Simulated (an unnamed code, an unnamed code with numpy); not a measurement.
# Band extrema and thermoelectric coefficients of PbO (invented, zincblende type), part 2 of 2

How do electrons and holes move in PbO (invented, zincblende type)? Find the band edges, their curvature and the transport coefficients against doping.

unnamed code; DFT PBE, scalar-relativistic, plane waves, PAW; PAW set soft_1.

So far, gap on the ground-state mesh (eV): step 3 (rough relaxation) 0.526; step 4 (relaxation) 0.526; step 5 (tighter thresholds) 0.528; step 7 (effective masses) 0.528.

## (8) Boltzmann transport at constant relaxation time

Boltzmann transport with one relaxation time: doping only moves the chemical potential, and τ drops out of the Seebeck and Hall coefficients.

This step: DFT PBE, scalar-relativistic, plane waves, PAW; PAW set soft_1 (unnamed code with numpy post-processing).

This step gave:

```yaml
hole_density_of_states_mass_at_300_k: 3.98 m_e, all valleys
electron_density_of_states_mass_at_300_k: 0.823 m_e, all valleys; rough where light
gap_used: 0.5275 eV
```

Rigid bands, constant relaxation time; rows that the mesh does not resolve are left out; x, y and z agree. Transport, by row, the first 40 of 48 rows:

```
T (K)  doping (cm^-3, + holes)  mu - E_VBM (eV)  S x (uV/K)  sigma/tau x (1/(Ω m s))  kappa_e/tau x (W/(m K s))  S² sigma/tau x (W/(m K² s))  R_H, B along z (cm³/C)  Lorenz number (1e-8 V²/K²)  conductivity mass (m_e)  minority/majority carriers  mean S with tau ~ 1/DOS (uV/K)
  300                 -1.00e21           0.9269       -27.1                  5.89e19                    4.25e14                      4.33e10                -0.00621                        2.41                    0.478                    5.30e-17                           -13.3
  300                 -3.00e20           0.7138       -56.3                  1.94e19                    1.34e14                      6.15e10                 -0.0208                        2.31                    0.436                    6.80e-13                           -34.3
  300                 -1.00e20           0.6142      -106.9                  6.74e18                    4.30e13                      7.70e10                 -0.0622                        2.13                    0.418                    9.60e-11                           -72.8
  300                 -3.00e19           0.5535      -187.4                  2.06e18                    1.22e13                      7.25e10                  -0.208                        1.97                     0.41                     3.30e-9                            -145
  300                 -1.00e19            0.516      -274.1                  6.92e17                    3.94e12                      5.20e10                  -0.623                        1.89                    0.407                     4.30e-8                          -228.1
  300                 -3.00e18           0.4816      -374.9                  2.08e17                    1.17e12                      2.93e10                   -2.08                        1.87                    0.406                     5.40e-7                          -327.2
  300                 -1.00e18           0.4522      -468.7                  6.95e16                    3.87e11                      1.53e10                   -6.23                        1.86                    0.405                     5.00e-6                          -420.5
  300                 -1.00e17           0.3923      -666.2                  6.96e15                    4.07e10                       3.09e9                   -62.2                        1.95                    0.405                     5.10e-4                          -618.2
  300                  1.00e17           0.1964       865.6                  2.78e15                    2.06e10                       2.08e9                      54                        2.48                     1.02                     5.10e-4                           784.8
  300                  1.00e18           0.1368         670                  2.77e16                    1.55e11                      1.24e10                    5.44                        1.87                     1.02                     5.10e-6                           614.7
  300                  3.00e18           0.1083       575.5                  8.31e16                    4.65e11                      2.75e10                    1.81                        1.87                     1.02                     5.70e-7                           520.4
  300                  1.00e19           0.0769         472                  2.77e17                    1.55e12                      6.17e10                   0.544                        1.87                     1.02                     5.00e-8                           417.1
  300                  3.00e19           0.0476       378.3                  8.29e17                    4.67e12                      1.19e11                   0.181                        1.88                     1.02                     5.40e-9                           323.7
  300                  1.00e20           0.0134       277.8                  2.75e18                    1.57e13                      2.12e11                  0.0542                         1.9                     1.03                    4.30e-10                           224.1
  300                  3.00e20          -0.0234       191.8                  8.11e18                    4.78e13                      2.98e11                   0.018                        1.97                     1.04                    3.50e-11                           140.2
  300                  1.00e21          -0.0803       112.9                  2.57e19                    1.61e14                      3.27e11                 0.00525                        2.08                      1.1                    1.20e-12                            66.1
  600                 -1.00e21           0.9207       -53.4                  5.84e19                    8.13e14                      1.67e11                -0.00622                        2.32                    0.482                     1.10e-8                           -28.4
  600                 -3.00e20           0.7018      -105.8                  1.91e19                    2.43e14                      2.13e11                 -0.0208                        2.13                    0.443                     2.60e-6                           -70.3
  600                 -1.00e20           0.5894      -177.6                  6.58e18                    7.78e13                      2.07e11                 -0.0623                        1.97                    0.429                     6.90e-5                          -133.6
  600                 -3.00e19           0.5058        -271                  2.00e18                    2.36e13                      1.47e11                  -0.207                        1.96                    0.423                      0.0012                          -223.1
  600                 -1.00e19           0.4433      -356.8                  6.80e17                    1.05e13                      8.66e10                   -0.61                        2.58                    0.419                       0.012                            -312
  600                 -3.00e18           0.3842      -405.8                  2.35e17                    1.15e13                      3.87e10                   -1.69                        8.17                        -                        0.11                          -401.4
  600                 -1.00e18            0.349      -338.8                  1.33e17                    1.73e13                      1.53e10                   -2.59                        21.6                        -                        0.42                          -446.8
  600                 -1.00e17           0.3288      -217.8                  1.05e17                    2.13e13                       4.97e9                   -2.67                        33.9                        -                        0.91                          -461.6
  600                  1.00e17           0.3241      -179.5                  1.01e17                    2.21e13                       3.24e9                   -2.59                        36.7                        -                        0.91                          -462.7
  600                  1.00e18            0.304        21.9                  9.13e16                    2.42e13                     43800000                   -1.78                        44.1                        -                        0.42                            -451
  600                  3.00e18           0.2693       358.8                  1.08e17                    2.07e13                      1.40e10                  0.0274                        31.8                        -                        0.11                          -321.1
  600                  1.00e19           0.2122       522.1                  2.59e17                    1.07e13                      7.06e10                   0.429                        6.92                      1.1                       0.012                             183
  600                  3.00e19           0.1555       465.5                  7.46e17                    1.02e13                      1.62e11                   0.169                        2.28                     1.14                      0.0014                           368.7
  600                  1.00e20           0.0914       367.3                  2.46e18                    2.53e13                      3.32e11                  0.0517                        1.71                     1.14                     1.20e-4                           311.4
  600                  3.00e20           0.0293       275.8                  7.30e18                    7.32e13                      5.55e11                  0.0171                        1.67                     1.16                     1.20e-5                           225.8
  600                  1.00e21          -0.0502       180.6                  2.34e19                    2.39e14                      7.62e11                 0.00498                         1.7                     1.21                     7.70e-7                           139.6
  900                 -1.00e21           0.9102       -78.4                  5.77e19                    1.15e15                      3.55e11                -0.00623                        2.22                    0.488                     9.50e-6                           -44.5
  900                 -3.00e20           0.6803      -145.2                  1.87e19                    3.44e14                      3.94e11                 -0.0208                        2.05                    0.453                     6.10e-4                          -102.3
  900                 -1.00e20           0.5501      -221.6                  6.48e18                    1.33e14                      3.18e11                 -0.0613                        2.28                    0.439                      0.0098                          -176.3
  900                 -3.00e19           0.4485      -277.7                  2.26e18                    1.11e14                      1.74e11                   -0.17                        5.44                        -                        0.11                          -260.2
  900                 -1.00e19           0.3934      -240.2                  1.30e18                    1.54e14                      7.48e10                  -0.261                        13.2                        -                        0.43                          -305.8
  900                 -3.00e18           0.3698      -182.6                  1.07e18                    1.79e14                      3.57e10                  -0.276                        18.6                        -                        0.77                          -320.5
  900                 -1.00e18            0.363      -159.4                  1.02e18                    1.86e14                      2.60e10                  -0.274                        20.2                        -                        0.92                          -323.8
  900                 -1.00e17           0.3598      -148.1                  1.00e18                    1.89e14                      2.20e10                  -0.272                          21                        -                        0.99                            -325
```

Mean of the diagonal. The Seebeck coefficient by p-type doping:

```
p-type doping (cm^-3)  300 K (μV/K)  600 K (μV/K)  900 K (μV/K)
               1.0e17           866          -180          -146
               1.0e18           670          21.9          -133
               3.0e18           576           359          -105
               1.0e19           472           522           6.2
               3.0e19           378           466           254
               1.0e20           278           367           376
               3.0e20           192           276           315
               1.0e21           113           181           219
```

Table of density of states by energy, zero at the valence-band maximum; read off at these points:

```
energy (eV)  density of states (states/eV/cell)
      -1.50                               0.891
      -1.40                                0.85
      -1.30                               0.898
      -1.20                               0.888
      -1.10                               0.934
      -1.00                               0.948
      -0.90                                1.07
      -0.82                                1.13
      -0.80                               0.984
      -0.70                                1.06
      -0.60                                1.12
      -0.50                                1.19
      -0.40                                1.23
      -0.30                                1.31
      -0.20                                1.56
      -0.18                                1.77
      -0.10                               0.893
       0.00                               0.082
       0.10                                   0
       0.20                                   0
       0.30                                   0
       0.40                                   0
       0.50                                   0
       0.60                              0.0640
       0.70                               0.122
       0.80                               0.139
       0.90                               0.163
       1.00                               0.186
       1.10                                0.23
       1.20                               0.284
       1.30                                0.27
       1.40                               0.396
       1.50                               0.394
       1.60                               0.451
       1.70                               0.488
       1.80                               0.562
       1.90                               0.579
       2.00                               0.718
```

The hot, lightly doped rows show conduction by both carriers. Its onset is set by the gap, which a semilocal level does not get right.

Settings: bands on 16×16×16 points, 940 star functions (5 a point), sums on 99×99×99; no shift of the gap.

The thermal density-of-states mass of electrons, 0.82 mₑ, agrees with 0.81 mₑ from the curvature and the valley count.

## (9) Results

```
gap                                                      : 0.527 eV, indirect
valence-band maximum                                     : W
conduction-band minimum                                  : X
electron masses (mₑ)                                     : 0.39, 0.391, 0.391
electron valleys                                         : 3
hole masses (mₑ)                                         : 0.728, 0.728, 2.94
hole valleys                                             : 6
Seebeck coefficient at 300 K, n-type 1e19 cm⁻³ (x, y, z) : -274, -274, -274 µV/K
Seebeck coefficient at 300 K, p-type 1e19 cm⁻³ (x, y, z) : 472, 472, 472 µV/K
```

PbO (invented, zincblende type) has an indirect gap of 0.53 eV at this level, from W to X, with conductivity masses of 0.39 mₑ (from the curvature) for electrons and 0.97 mₑ for holes. The conduction valley is nearly isotropic. At 1e20 cm⁻³ and 300 K the power factor over τ is larger for holes, by a factor of 2.8; equal relaxation times are assumed, which favours heavy bands. At low doping and high temperature, carriers excited across this gap cut the Seebeck coefficient and raise the Lorenz number. Between 1e17 and 1e18 cm⁻³ the Seebeck coefficient of holes falls by 196 µV/K, the (k/e) ln 10 = 198 µV/K a decade of a non-degenerate gas. Semilocal functionals usually give gaps that are too small, and light masses that are too light along with them. Spin–orbit coupling is left out, which can shift and split bands of the heavier elements. The structure was built on a prototype and is not known to exist; its stability against other structures was not tested.

Measured cost of this study's runs, whether or not they are used above (unnamed code, PBE, PbO, 2 atoms, cutoff 420 eV), all on 4 threads of Arm Neoverse V2, shared host:

| run | k-mesh | dense mesh | runs | wall time |
| --- | --- | --- | --- | --- |
| SCF | 6×6×6 | – | 1 | 0.33 s |
| cell relaxation | 8×8×8 | – | 1 | 4 s |
| cell relaxation | 12×12×12 | – | 2 | 2.4 to 4.2 s each |
| SCF, dense-mesh levels and bands, from a saved state | 12×12×12 | 16×16×16 | 1 | 2.9 s |
| SCF and states at listed k-points, from a saved state | 12×12×12 | – | 1 | 2.5 s |

Each time is that of one step. Some steps read the files of earlier runs, which need not all be listed here.

[Launcher and loader lines and one remark on files are left out of these logs.]

[Logs are printed without paths, hosts, clocks, repeated set-up lines and the standing remarks that a program may print on its own settings, such as how far it seeks lower states.]

[Hosts, paths, dates, database ids (printed as entryN), source tags and the programs' standing remarks are cut or masked in the printed files.]
